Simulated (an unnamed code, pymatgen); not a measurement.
# From a powder pattern to the unit cell

A single-phase powder gives the lines below with X-rays of λ = 0.7749 Å. Its formula is Mn4P.

The pattern is calculated, not measured: kinematic powder X-ray diffraction, neutral independent atoms without anomalous dispersion, Lorentz-polarisation factor of an unpolarised beam without monochromator (pymatgen; isotropic B of 0.95 Å² (Mn) and 0.89 Å² (P)). In this Laue class inequivalent planes fall at the same angle; a line is named by one strong member, which may differ between radiations. Listed are lines of intensity 0.1 or more between 1° and 35°.

| 2θ (°) | I |
| --- | --- |
| 4.639 | 5.3 |
| 9.285 | 2.8 |
| 13.947 | 1.0 |
| 18.632 | 2.7 |
| 20.214 | 1.3 |
| 20.394 | 1.8 |
| 21.100 | 1.1 |
| 21.615 | 100.0 |
| 22.936 | 2.5 |
| 23.348 | 24.9 |
| 25.527 | 56.7 |
| 26.525 | 0.5 |
| 29.837 | 0.2 |
| 32.263 | 0.2 |
| 33.530 | 1.5 |

Q: What are the crystal system, the lattice parameters and the possible space groups?

A cell with hexagonal axes accounts for every line: 1/d² = 4(h² + hk + k²)/(3a²) + l²/c². Least squares over the listed lines gives 4/(3a²) = 0.203921 and 1/c² = 0.001212 Å⁻².

```
2θ (°)  1/d² obs     hkl  1/d² calc
 4.639   0.01091     003    0.01091
 9.285   0.04364     006    0.04364
13.947   0.09819     009    0.09819
18.632   0.17456  0 0 12    0.17456
20.214   0.20514     101    0.20513
20.394   0.20877     012    0.20877
21.100   0.22331     104    0.22332
21.615   0.23422     015    0.23423
22.936   0.26332     107    0.26332
23.348   0.27274  0 0 15    0.27274
25.527   0.32514  1 0 10    0.32514
26.525   0.35059  0 1 11    0.35060
29.837   0.44151  0 1 14    0.44151
32.263   0.51424  1 0 16    0.51424
33.530   0.55424  0 1 17    0.55425
```

Cell: a = 2.5570 Å, c = 28.7220 Å; volume 162.6 Å³.

All indices obey -h+k+l=3n, so the lattice is rhombohedrally centred (R). The space group sets no further condition on zones or rows. Absences alone leave R3, R-3, R32, R3m and R-3m; intensities must choose among them.

In the model, 3 formula units of Mn4P fill the cell, 10.8 Å³ a site, density 7.68 g/cm³.

The structure behind the pattern is Mn4P in R-3m (no. 166):

```
site  atom    x    y       z
  6c    Mn  2/3  1/3  0.7305
  6c    Mn    0    0  0.7982
  3a     P    0    0       0
```

A made-up structure: cell and coordinates come from a PBE relaxation of a made-up starting structure.

Run times and hardware (Mn4P), all on 4 threads of Arm Neoverse V1, shared host:

| program | run | level | atoms | k-mesh | cutoff | wall time |
| --- | --- | --- | --- | --- | --- | --- |
| pymatgen | X-ray powder pattern | – | – | – | – | 1.6 s |
| unnamed code | cell relaxation | PBE, spin-polarised | 5 | 11×11×11 | 420 eV | 5.7 min |

[Logs are printed without paths, hosts, clocks, repeated set-up lines and the standing remarks that a program may print on its own settings, such as how far it seeks lower states.]

[A formula made up here can match a known compound.]
